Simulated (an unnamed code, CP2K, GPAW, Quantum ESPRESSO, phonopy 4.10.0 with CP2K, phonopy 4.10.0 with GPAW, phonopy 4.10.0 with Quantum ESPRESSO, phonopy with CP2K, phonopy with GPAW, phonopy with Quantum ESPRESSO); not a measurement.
# VInS3 (Pm-3m): modes at Γ in several programs

Is this structure of VInS3 (Pm-3m) stable at the zone centre, and do the programs agree?

Method: DFT LDA, plane waves, GBRV ultrasoft pseudopotentials (first level), in Quantum ESPRESSO 7.5.

This is a report of a sequence of runs, with most program output left out.

The structure was built from a prototype and need not be the compound's stable phase.

### 1. The starting structure

It takes space group Pm-3m (No. 221, cubic). Conventional cell: a = 4.665 Å, b = 4.665 Å, c = 4.665 Å, α = 90.00°, β = 90.00°, γ = 90.00°. Nearest to In lie 12 S at 3.30 Å. V has 6 S at 2.33 Å nearest. Nearest to S lie 2 V at 2.33 Å. Farther neighbours and most contacts between anions are not listed.

Structure file:

```cif
data_structure
_symmetry_space_group_name_H-M 'Pm-3m'
_symmetry_Int_Tables_number 221
_cell_length_a 4.6648
_cell_length_b 4.6648
_cell_length_c 4.6648
_cell_angle_alpha 90.000
_cell_angle_beta 90.000
_cell_angle_gamma 90.000
_cell_volume 101.51
loop_
_atom_site_label
_atom_site_type_symbol
_atom_site_symmetry_multiplicity
_atom_site_Wyckoff_symbol
_atom_site_fract_x
_atom_site_fract_y
_atom_site_fract_z
_atom_site_occupancy
In1 In 1 a 0.00000 0.00000 0.00000 1
V1 V 1 b 0.50000 0.50000 0.50000 1
S1 S 3 c 0.50000 0.50000 0.00000 1
```

### 2. A first look

A cheap run with smearing and empty bands tells whether the crystal has a gap, which sets the smearing width and the k meshes later on.

This step: DFT LDA, scalar-relativistic, plane waves, PAW; PAW set soft_1 (unnamed code).

input.yaml reads:

```yaml
crystal:
  lattice:
    - [4.6648, 0.0, 0.0]
    - [0.0, 4.6648, 0.0]
    - [0.0, 0.0, 4.6648]
  atoms:
    - { symbol: In, position: [0.0, 0.0, 0.0] }
    - { symbol: V, position: [0.5, 0.5, 0.5] }
    - { symbol: S, position: [0.5, 0.5, 0.0] }
    - { symbol: S, position: [0.5, 0.0, 0.5] }
    - { symbol: S, position: [0.0, 0.5, 0.5] }
kpoints:
  mp_grid: { grid: [4, 4, 4] }
hamiltonian:
  xc: lda
  pseudopotentials: { kind: paw, paw: { folder: soft_1 }, xc_functional: pbe }
scf:
  occupations: { method: gaussian, width: 0.1 }
output:
  forces: true
  stress: true
  eigenvalues: true
```

Run with:

```bash
$ dft run input.yaml --threads 4 --pin off --max-ram 9216MiB --backend cpu --events-out ev --progress --plain --runs-dir out
```

Wall time 1 s (4 threads of Arm Neoverse V1, shared host); peak memory 0.37 GiB.

Worked out from the results:

```
pressure          : -6.724 GPa
volume per atom   : 20.30 Å³
gap on the k-mesh : 0 eV
```

No gap opens on this mesh, so smearing is kept; the start stands at -6.7 GPa.

### 3. Relaxing the cell, Quantum ESPRESSO LDA

A level has its own equilibrium cell, which is sought here; levels that aren't relaxed below take the first one's cell. Plane waves with GBRV ultrasoft potentials: the basis doesn't move with the atoms and converges with the cutoff.

This step: DFT LDA, plane waves, GBRV ultrasoft pseudopotentials (Quantum ESPRESSO 7.5).

relax.py reads:

```python
import os
import numpy as np
from ase.io import read, write
from ase.calculators.espresso import Espresso, EspressoProfile
from ase.constraints import FixSymmetry
from ase.optimize import BFGS
from ase.filters import FrechetCellFilter

def calculator(label):
    return Espresso(profile=EspressoProfile(command='mpirun -n 4 pw.x -nk 4', pseudo_dir=os.path.abspath('pseudo')), directory=label,
                    pseudopotentials={'In': 'In.upf', 'V': 'V.upf', 'S': 'S.upf'}, kpts=(8, 8, 8),
                    input_data=dict(ecutwfc=54.0, ecutrho=324.0, occupations='smearing', smearing='fd', degauss=0.00735, conv_thr=1e-10,
                                    mixing_beta=0.7, electron_maxstep=200, tprnfor=True, tstress=True, disk_io='none'))

atoms = read('POSCAR')
atoms.set_constraint(FixSymmetry(atoms, symprec=1e-3))
atoms.calc = calculator('relax')
opt = BFGS(FrechetCellFilter(atoms), trajectory='relax.traj')
if not opt.run(fmax=0.002, steps=80):
    raise RuntimeError('relaxation not converged')
print('cell', atoms.cell.cellpar().round(4), 'volume per atom', round(atoms.get_volume() / len(atoms), 4))
```

POSCAR reads:

```
In V  S 
 1.0000000000000000
     4.6647999999999996    0.0000000000000000    0.0000000000000000
     0.0000000000000000    4.6647999999999996    0.0000000000000000
     0.0000000000000000    0.0000000000000000    4.6647999999999996
 In  V   S  
   1   1   3
Direct
  0.0000000000000000  0.0000000000000000  0.0000000000000000
  0.5000000000000000  0.5000000000000000  0.5000000000000000
  0.5000000000000000  0.5000000000000000  0.0000000000000000
  0.5000000000000000  0.0000000000000000  0.5000000000000000
  0.0000000000000000  0.5000000000000000  0.5000000000000000
```

Run with:

```bash
$ python relax.py
```

Relaxation path:

```tsv
step	energy less that of the first step (eV)	volume (Å³)
1	0.0000	101.51
2	-0.0265	100.81
3	-0.1652	92.83
4	-0.1673	93.67
5	-0.1673	93.60
```

```tsv
conventional cell, symmetrised	before	after	change
a (Å)	4.665	4.540	-2.7 %
b (Å)	4.665	4.540	-2.7 %
c (Å)	4.665	4.540	-2.7 %
volume (Å³/atom)	20.30	18.72	-7.8 %
```

Final coordinates:

```cif
data_structure
_symmetry_space_group_name_H-M 'P 1'
_symmetry_Int_Tables_number 1
_cell_length_a 4.5404
_cell_length_b 4.5404
_cell_length_c 4.5404
_cell_angle_alpha 90.000
_cell_angle_beta 90.000
_cell_angle_gamma 90.000
_cell_volume 93.60
loop_
_atom_site_label
_atom_site_type_symbol
_atom_site_fract_x
_atom_site_fract_y
_atom_site_fract_z
_atom_site_occupancy
In1 In 0.00000 0.00000 0.00000 1
V2 V 0.50000 0.50000 0.50000 1
S3 S 0.50000 0.50000 0.00000 1
S4 S 0.50000 0.00000 0.50000 1
S5 S 0.00000 0.50000 0.50000 1
```

Worked out from the results:

| Item | Value |
| --- | --- |
| volume per atom | 18.72 Å³ |

The cutoff is raised for this step, since the stress converges more slowly than the forces and a low one would shrink the cell.

### 4. Forces on displaced atoms, Quantum ESPRESSO LDA (own cell)

At the zone centre all cells move alike, so single atoms of the unit cell are moved, by 0.02 Å along the few directions that symmetry leaves unlike.

forces.py reads:

```python
import os
import numpy as np
from ase.io import read, write
from ase.calculators.espresso import Espresso, EspressoProfile
from glob import glob

def calculator(label):
    return Espresso(profile=EspressoProfile(command='mpirun -n 4 pw.x -nk 4', pseudo_dir=os.path.abspath('pseudo')), directory=label,
                    pseudopotentials={'In': 'In.upf', 'V': 'V.upf', 'S': 'S.upf'}, kpts=(8, 8, 8),
                    input_data=dict(ecutwfc=40.0, ecutrho=240.0, occupations='smearing', smearing='fd', degauss=0.00735, conv_thr=1e-10,
                                    mixing_beta=0.7, electron_maxstep=200, tprnfor=True, tstress=False, disk_io='none'))

forces = []
for name in sorted(glob('POSCAR-*')):
    atoms = read(name, format='vasp')
    atoms.calc = calculator(name.replace('POSCAR', 'disp'))
    forces.append(atoms.get_forces())
    print(name, 'energy', round(atoms.get_potential_energy(), 6), 'eV  largest force', round(float(abs(forces[-1]).max()), 5), 'eV/A', flush=True)
np.save('forces.npy', np.array(forces))
```

POSCAR reads:

```
In V  S 
 1.0000000000000000
     4.5404049999999971    0.0000000000000000    0.0000000000000000
     0.0000000000000000    4.5404049999999971    0.0000000000000000
     0.0000000000000000    0.0000000000000000    4.5404049999999971
 In  V   S  
   1   1   3
Direct
  0.0000000000000000  0.0000000000000000  0.0000000000000000
  0.4999999999999999  0.4999999999999999  0.4999999999999999
  0.4999999999999999  0.4999999999999999  0.0000000000000000
  0.4999999999999999  0.0000000000000000  0.4999999999999999
  0.0000000000000000  0.4999999999999999  0.4999999999999999
```

displace.py reads:

```python
import phonopy
from phonopy.interface.calculator import read_crystal_structure, write_supercells_with_displacements

cell, info = read_crystal_structure('POSCAR', interface_mode='vasp')
ph = phonopy.Phonopy(cell, supercell_matrix=[1, 1, 1], primitive_matrix='P')
ph.generate_displacements(distance=0.02)
write_supercells_with_displacements('vasp', ph.supercell, ph.supercells_with_displacements)
ph.save('phonopy_disp.yaml')
print(len(ph.supercells_with_displacements), 'displaced supercells of', len(ph.supercell), 'atoms')
```

Run with:

```bash
$ python displace.py
$ python forces.py
```

The largest force components lie between 0.015 and 0.16 eV/Å. The forces are taken at 40 Ry, well under the cutoff of the relaxation, so they carry a larger basis error.

### 5. Force constants by phonopy, Quantum ESPRESSO LDA (own cell)

Forces over shifts give the constants, symmetry fills in the rest, and the drift of the forces is removed so that the acoustic modes vanish at Γ.

phonons.py reads:

```python
import numpy as np
import phonopy

ph = phonopy.load('phonopy_disp.yaml', produce_fc=False, is_nac=False)
f = np.load('forces.npy')
ph.forces = f - f.mean(axis=1, keepdims=True)
ph.produce_force_constants()
ph.symmetrize_force_constants()
ph.run_qpoints([[0, 0, 0]])
print('THz', np.round(ph.qpoints.frequencies[0], 3))
ph.set_irreps([0, 0, 0], degeneracy_tolerance=0.05)
ph.show_irreps()
```

Run with:

```bash
$ python phonons.py
```

Numbers from this step:

```yaml
highest_optical_zone_centre_mode_no_lo_to_term: 352.9 cm⁻¹
lowest_optical_zone_centre_mode: -73.26 cm⁻¹
```

No LO-TO term; unit eigenvectors of the mass-weighted matrix. Modes at Γ, with each element's share of the kinetic energy (negative means imaginary):

```tsv
mode	frequency (cm⁻¹)	symmetry	In %	V %	S %
1	-73.3	T1u	26	8	67
2	-73.3	T1u	26	8	67
3	-73.3	T1u	26	8	67
4	0.0	T1u	44	19	37
5	0.0	T1u	44	19	37
6	0.0	T1u	44	19	37
7	61.7	T1u	31	60	9
8	61.7	T1u	31	60	9
9	61.7	T1u	31	60	9
10	67.2	T2u	0	0	100
11	67.2	T2u	0	0	100
12	67.2	T2u	0	0	100
13	352.9	T1u	0	13	87
14	352.9	T1u	0	13	87
15	352.9	T1u	0	13	87
```

Displacements in mode 1 (-73.3 cm⁻¹), the largest set to 1:
```
In1  0.00  0.01 -0.47
V2   0.00  0.01 -0.39
S3  -0.01 -0.02  0.31
S4  -0.01 -0.01  1.00
S5   0.00 -0.02  1.00
```

Displacements in mode 15 (352.9 cm⁻¹), the largest set to 1:
```
In1  0.00  0.00  0.00
V2   0.00  0.02 -0.32
S3   0.00  0.01  1.00
S4   0.00 -0.05 -0.25
S5   0.00  0.01 -0.25
```

The lowest optical mode at Γ is imaginary, 73i cm⁻¹.

### 6. Relaxing the cell, GPAW LDA

A level has its own equilibrium cell, which is sought here; levels that aren't relaxed below take the first one's cell. Plane waves don't move with the atoms and converge with the cutoff; the PAW setups add fixed atomic parts.

This step: DFT LDA, scalar-relativistic, plane waves, GPAW PAW setups (GPAW 26.7.0).

relax.py reads:

```python
import os
import numpy as np
from ase.io import read, write
from gpaw import GPAW, PW, FermiDirac
from ase.constraints import FixSymmetry
from ase.optimize import BFGS
from ase.filters import FrechetCellFilter

def calculator(label):
    return GPAW(mode=PW(650), xc='LDA', kpts={'size': (8, 8, 8), 'gamma': True}, occupations=FermiDirac(0.1),
                convergence={'forces': 1e-4, 'density': 1e-7}, maxiter=200, txt=label + '.txt')

atoms = read('POSCAR')
atoms.set_constraint(FixSymmetry(atoms, symprec=1e-3))
atoms.calc = calculator('relax')
opt = BFGS(FrechetCellFilter(atoms), trajectory='relax.traj')
if not opt.run(fmax=0.002, steps=80):
    raise RuntimeError('relaxation not converged')
print('cell', atoms.cell.cellpar().round(4), 'volume per atom', round(atoms.get_volume() / len(atoms), 4))
```

POSCAR is that of step 4.

Run with:

```bash
$ mpirun -n 4 gpaw python relax.py
```

Little changed from the start: no atom moved by 0.005 Å and no cell edge by 0.1 %.

Numbers from this step:

```
volume per atom : 18.74 Å³
```

Its volume is 0.1 % above that of the first level. The cutoff is raised for this step, since the stress converges more slowly than the forces and a low one would shrink the cell.

### 7. Displaced cells, GPAW LDA (own cell)

forces.py reads:

```python
import os
import numpy as np
from ase.io import read, write
from gpaw import GPAW, PW, FermiDirac
from glob import glob
from ase.parallel import parprint, world

def calculator(label):
    return GPAW(mode=PW(600), xc='LDA', kpts={'size': (8, 8, 8), 'gamma': True}, occupations=FermiDirac(0.1),
                convergence={'forces': 1e-4, 'density': 1e-7}, maxiter=200, txt=label + '.txt')

forces = []
for name in sorted(glob('POSCAR-*')):
    atoms = read(name, format='vasp')
    atoms.calc = calculator(name.replace('POSCAR', 'disp'))
    forces.append(atoms.get_forces())
    parprint(name, 'energy', round(atoms.get_potential_energy(), 6), 'eV  largest force', round(float(abs(forces[-1]).max()), 5), 'eV/A', flush=True)
if world.rank == 0:
    np.save('forces.npy', np.array(forces))
```

POSCAR reads:

```
In V  S 
 1.0000000000000000
     4.5422325999999984    0.0000000000000000    0.0000000000000000
     0.0000000000000000    4.5422325999999984    0.0000000000000000
     0.0000000000000000    0.0000000000000000    4.5422325999999984
 In  V   S  
   1   1   3
Direct
  0.0000000000000000  0.0000000000000000  0.0000000000000000
  0.5000000000000000  0.5000000000000000  0.5000000000000000
  0.5000000000000000  0.5000000000000000  0.0000000000000000
  0.5000000000000000  0.0000000000000000  0.5000000000000000
  0.0000000000000000  0.5000000000000000  0.5000000000000000
```

displace.py is that of step 4.

Run with:

```bash
$ python displace.py
$ mpirun -n 4 gpaw python forces.py
```

Numbers from this step:

* net force left over, by displaced cell: 0, 0, 1.00e-5 eV/Å

The largest force components lie between 0.015 and 0.16 eV/Å.

### 8. Force constants by phonopy, GPAW LDA (own cell)

phonons.py is that of step 5.

Run with:

```bash
$ python phonons.py
```

Numbers from this step:

| Quantity | Value |
| --- | --- |
| highest optical zone-centre mode (no LO-TO term) | 347.7 cm⁻¹ |
| lowest optical zone-centre mode | -78.81 cm⁻¹ |

No LO-TO term; unit eigenvectors of the mass-weighted matrix. Modes at Γ, with each element's share of the kinetic energy (negative means imaginary):

```tsv
mode	frequency (cm⁻¹)	symmetry	In %	V %	S %
1	-78.8	T1u	23	10	67
2	-78.8	T1u	23	10	67
3	-78.8	T1u	23	10	67
4	0.0	T1u	44	19	37
5	0.0	T1u	44	19	37
6	0.0	T1u	44	19	37
7	58.3	T1u	33	59	8
8	58.3	T1u	33	59	8
9	58.3	T1u	33	59	8
10	65.0	T2u	0	0	100
11	65.0	T2u	0	0	100
12	65.0	T2u	0	0	100
13	347.7	T1u	0	12	88
14	347.7	T1u	0	12	88
15	347.7	T1u	0	12	88
```

The highest optical mode goes from 353 cm⁻¹ in the first level to 348 cm⁻¹, in a cell 0.1 % larger, which alone would push it that way.

### 9. The two compared: Quantum ESPRESSO LDA GBRV ultrasoft 40 (own cell) and GPAW LDA 600 (own cell)

Both runs label their modes, so like is set beside like.

Worked out from the results:

* root-mean-square difference: 4.31 cm⁻¹
* largest difference: 5.55 cm⁻¹

Optical modes, paired by symmetry label. Frequencies side by side, by row:

```tsv
q (reciprocal lattice)	mode	Quantum ESPRESSO LDA GBRV ultrasoft 40 (own cell) (cm⁻¹)	GPAW LDA 600 (own cell) (cm⁻¹)
0 0 0	1	-73.26	-78.81
0 0 0	2	-73.26	-78.81
0 0 0	3	-73.26	-78.81
0 0 0	7	61.66	58.34
0 0 0	8	61.66	58.34
0 0 0	9	61.66	58.34
0 0 0	10	67.16	64.95
0 0 0	11	67.16	64.95
0 0 0	12	67.16	64.95
0 0 0	13	352.9	347.7
0 0 0	14	352.9	347.7
0 0 0	15	352.9	347.7
```

The largest difference on the solved modes is 5.5 cm⁻¹, 1.6 % of the first level's highest frequency, on a mode that goes from 73i to 79i cm⁻¹.

### 10. The level's own cell, CP2K LDA DZVP-MOLOPT-SR-GTH

A level has its own equilibrium cell, which is sought here; levels that aren't relaxed below take the first one's cell. Gaussian orbitals (DZVP-MOLOPT-SR-GTH) carry the states and a plane-wave grid the density; both limit the forces.

This step: DFT LDA, Gaussian and plane waves, DZVP-MOLOPT-SR-GTH basis, GTH pseudopotentials (CP2K 2026.2).

relax.py reads:

```python
import os
import numpy as np
from ase.io import read, write
from ase.units import Rydberg
from ase.calculators.cp2k import CP2K
from ase.constraints import FixSymmetry
from ase.optimize import BFGS
from ase.filters import FrechetCellFilter

INP = '''&FORCE_EVAL
 &DFT
  &XC
   &XC_FUNCTIONAL PADE
   &END
  &END
  &MGRID
   REL_CUTOFF 60
  &END
  &QS
   EPS_DEFAULT 1E-12
  &END
  &KPOINTS
   SCHEME MONKHORST-PACK 8 8 8
   GAMMA_CENTERED T
  &END
  &SCF
   EPS_SCF 2E-8
   SCF_GUESS ATOMIC
   ADDED_MOS 10
   &DIAGONALIZATION
   &END
   &MIXING
    METHOD BROYDEN_MIXING
    ALPHA 0.2
    NBUFFER 10
   &END
   &SMEAR
    METHOD FERMI_DIRAC
    ELECTRONIC_TEMPERATURE 1160
   &END
  &END
 &END
&END'''

def calculator(label):
    return CP2K(command='mpirun -n 4 cp2k.psmp -s', label=label, xc=None, basis_set='DZVP-MOLOPT-SR-GTH', basis_set_file='BASIS_MOLOPT',
                potential_file='GTH_POTENTIALS', pseudo_potential='GTH-PADE', cutoff=800 * Rydberg, max_scf=200,
                stress_tensor=True, print_level='MEDIUM', inp=INP)

atoms = read('POSCAR')
atoms.set_constraint(FixSymmetry(atoms, symprec=1e-3))
atoms.calc = calculator('relax')
opt = BFGS(FrechetCellFilter(atoms), trajectory='relax.traj')
if not opt.run(fmax=0.002, steps=80):
    raise RuntimeError('relaxation not converged')
print('cell', atoms.cell.cellpar().round(4), 'volume per atom', round(atoms.get_volume() / len(atoms), 4))
```

POSCAR reads:

```
In V  S 
 1.0000000000000000
     4.5404049999999971    0.0000000000000000    0.0000000000000000
     0.0000000000000000    4.5404049999999971    0.0000000000000000
     0.0000000000000000    0.0000000000000000    4.5404049999999971
 In  V   S  
   1   1   3
Direct
  0.0000000000000000  0.0000000000000000  0.0000000000000000
  0.4999999999999999  0.4999999999999999  0.4999999999999999
  0.4999999999999999  0.4999999999999999  0.0000000000000000
  0.4999999999999999  0.0000000000000000  0.4999999999999999
  0.0000000000000000  0.4999999999999999  0.4999999999999999
```

Run with:

```bash
$ python relax.py
```

Relaxation path:

```tsv
step	energy less that of the first step (eV)	volume (Å³)
1	0.0000	93.60
2	-0.0003	93.67
3	-0.0016	94.30
```

```tsv
conventional cell, symmetrised	before	after	change
a (Å)	4.540	4.552	+0.2 %
b (Å)	4.540	4.552	+0.2 %
c (Å)	4.540	4.552	+0.2 %
volume (Å³/atom)	18.72	18.86	+0.7 %
```

The relaxed structure:

```
CELL_PARAMETERS angstrom
4.55162 0.00000 0.00000
0.00000 4.55162 0.00000
0.00000 0.00000 4.55162
ATOMIC_POSITIONS crystal
In 0.00000 0.00000 0.00000
V 0.50000 0.50000 0.50000
S 0.50000 0.50000 0.00000
S 0.50000 0.00000 0.50000
S 0.00000 0.50000 0.50000
```

Numbers from this step:

* volume per atom: 18.86 Å³

Its volume is 0.7 % above that of the first level.

### 11. Forces on displaced atoms, CP2K LDA DZVP-MOLOPT-SR-GTH (own cell)

forces.py reads:

```python
import os
import numpy as np
from ase.io import read, write
from ase.units import Rydberg
from ase.calculators.cp2k import CP2K
from glob import glob

INP = '''&FORCE_EVAL
 &DFT
  &XC
   &XC_FUNCTIONAL PADE
   &END
  &END
  &MGRID
   REL_CUTOFF 60
  &END
  &QS
   EPS_DEFAULT 1E-12
  &END
  &KPOINTS
   SCHEME MONKHORST-PACK 8 8 8
   GAMMA_CENTERED T
  &END
  &SCF
   EPS_SCF 2E-8
   SCF_GUESS ATOMIC
   ADDED_MOS 10
   &DIAGONALIZATION
   &END
   &MIXING
    METHOD BROYDEN_MIXING
    ALPHA 0.2
    NBUFFER 10
   &END
   &SMEAR
    METHOD FERMI_DIRAC
    ELECTRONIC_TEMPERATURE 1160
   &END
  &END
 &END
&END'''

def calculator(label):
    return CP2K(command='mpirun -n 4 cp2k.psmp -s', label=label, xc=None, basis_set='DZVP-MOLOPT-SR-GTH', basis_set_file='BASIS_MOLOPT',
                potential_file='GTH_POTENTIALS', pseudo_potential='GTH-PADE', cutoff=800 * Rydberg, max_scf=200,
                stress_tensor=False, print_level='MEDIUM', inp=INP)

forces = []
for name in sorted(glob('POSCAR-*')):
    atoms = read(name, format='vasp')
    atoms.calc = calculator(name.replace('POSCAR', 'disp'))
    forces.append(atoms.get_forces())
    print(name, 'energy', round(atoms.get_potential_energy(), 6), 'eV  largest force', round(float(abs(forces[-1]).max()), 5), 'eV/A', flush=True)
    atoms.calc.close()
np.save('forces.npy', np.array(forces))
```

POSCAR reads:

```
In V  S 
 1.0000000000000000
     4.5516173999999978    0.0000000000000000    0.0000000000000000
     0.0000000000000000    4.5516173999999978    0.0000000000000000
     0.0000000000000000    0.0000000000000000    4.5516173999999978
 In  V   S  
   1   1   3
Direct
  0.0000000000000000  0.0000000000000000  0.0000000000000000
  0.4999999999999999  0.4999999999999999  0.4999999999999999
  0.4999999999999999  0.4999999999999999  0.0000000000000000
  0.4999999999999999  0.0000000000000000  0.4999999999999999
  0.0000000000000000  0.4999999999999999  0.4999999999999999
```

displace.py is that of step 7.

Run with:

```bash
$ python displace.py
$ python forces.py
```

Worked out from the results:

```yaml
net_force_left_over_by_displaced_cell: 3.00e-5, 1.00e-5, 0 eV/Å
```

The largest force components lie between 0.015 and 0.16 eV/Å.

### 12. Force constants by phonopy, CP2K LDA DZVP-MOLOPT-SR-GTH (own cell)

phonons.py is that of step 8.

Run with:

```bash
$ python phonons.py
```

Numbers from this step:

```
highest optical zone-centre mode (no LO-TO term) : 352.0 cm⁻¹
lowest optical zone-centre mode                  : -69.13 cm⁻¹
```

No LO-TO term; unit eigenvectors of the mass-weighted matrix. Modes at Γ, with each element's share of the kinetic energy (negative means imaginary):

```tsv
mode	frequency (cm⁻¹)	symmetry	In %	V %	S %
1	-69.1	T1u	29	5	65
2	-69.1	T1u	29	5	65
3	-69.1	T1u	29	5	65
4	0.0	T1u	44	19	37
5	0.0	T1u	44	19	37
6	0.0	T1u	44	19	37
7	65.7	T1u	27	64	10
8	65.7	T1u	27	64	10
9	65.7	T1u	27	64	10
10	76.6	T2u	0	0	100
11	76.6	T2u	0	0	100
12	76.6	T2u	0	0	100
13	352.0	T1u	0	12	88
14	352.0	T1u	0	12	88
15	352.0	T1u	0	12	88
```

The highest optical mode goes from 352.9 cm⁻¹ in the first level to 352.0 cm⁻¹, in a cell 0.7 % larger.

(Continued in part 2 of 2.)

[Host names and launcher messages were left out of these logs when they were recorded.]

[Logs are printed without paths, hosts, clocks, repeated set-up lines and the standing remarks that a program may print on its own settings, such as how far it seeks lower states.]

[Hosts, paths, dates, database ids (printed as entryN), source tags and the programs' standing remarks are cut or masked in the printed files.]
